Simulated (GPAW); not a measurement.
Computed results, one entry a study.

```
Core-hole calculation of the Ga K edge in zinc-blende (GaAs)₁₋ₓ(GaP)ₓ at x = 0.1
1.0
     0.00000    5.62775    5.62775
     5.62775    0.00000    5.62775
     5.62775    5.62775    0.00000
Ga As P
8 7 1
Direct
  0.00500 0.99235 0.00188
  0.00080 0.99803 0.49996
  0.00058 0.50310 0.00257
  0.00289 0.50083 0.49372
  0.50072 0.00216 0.00079
  0.50069 0.00114 0.49933
  0.49175 0.50380 0.00194
  0.50127 0.50083 0.49924
  0.12559 0.12586 0.12473
  0.12560 0.12380 0.62475
  0.12586 0.62311 0.62544
  0.62761 0.12676 0.12423
  0.62546 0.12559 0.62540
  0.62359 0.62709 0.12417
  0.62572 0.62595 0.62487
  0.12406 0.62455 0.12571
# method: X-ray absorption from dipole matrix elements to empty bands, plane-wave PAW PBE (and 2 further levels or steps)
# program: GPAW 26.7.0
# settings of one run: absorber element Ga, edge K, core hole XCH, cutoff 400 eV, 3×3×3 k-mesh, smearing width 0.04 eV, charge keyword -1 e, hole distance 7.959 Å, k mesh spectrum 4×4×4, empty bands 182, core width tabulated 1.82 eV
# cost: 4 runs, 6.2 min in all on 4 MPI ranks of AMD EPYC 7B13 (Zen 3), shared host (the runs of this entry)
# absorber and edge: Ga K, atom 1 of the ground-state input (counted from 1)
# surroundings: 1 P at 2.39 Å and 3 As at 2.45 Å (distorted tetrahedral)
# highest intensity below 24 eV: 4.2 eV above the zero, height 1.84
```

[Logs are printed without paths, hosts, clocks, repeated set-up lines and the standing remarks that a program may print on its own settings, such as how far it seeks lower states.]

[Hosts, paths, dates, database ids (printed as entryN), source tags and the programs' standing remarks are cut or masked in the printed files.]

[Lists of maxima count a maximum above −3 eV only where it reaches 4 % of the highest in the window and stands out from its surroundings by 2 % of it (1.5 % where it reaches 55 %); shoulders and weaker maxima are passed over, and of the rest the first, up to two pre-edge ones and the few strongest are named.]
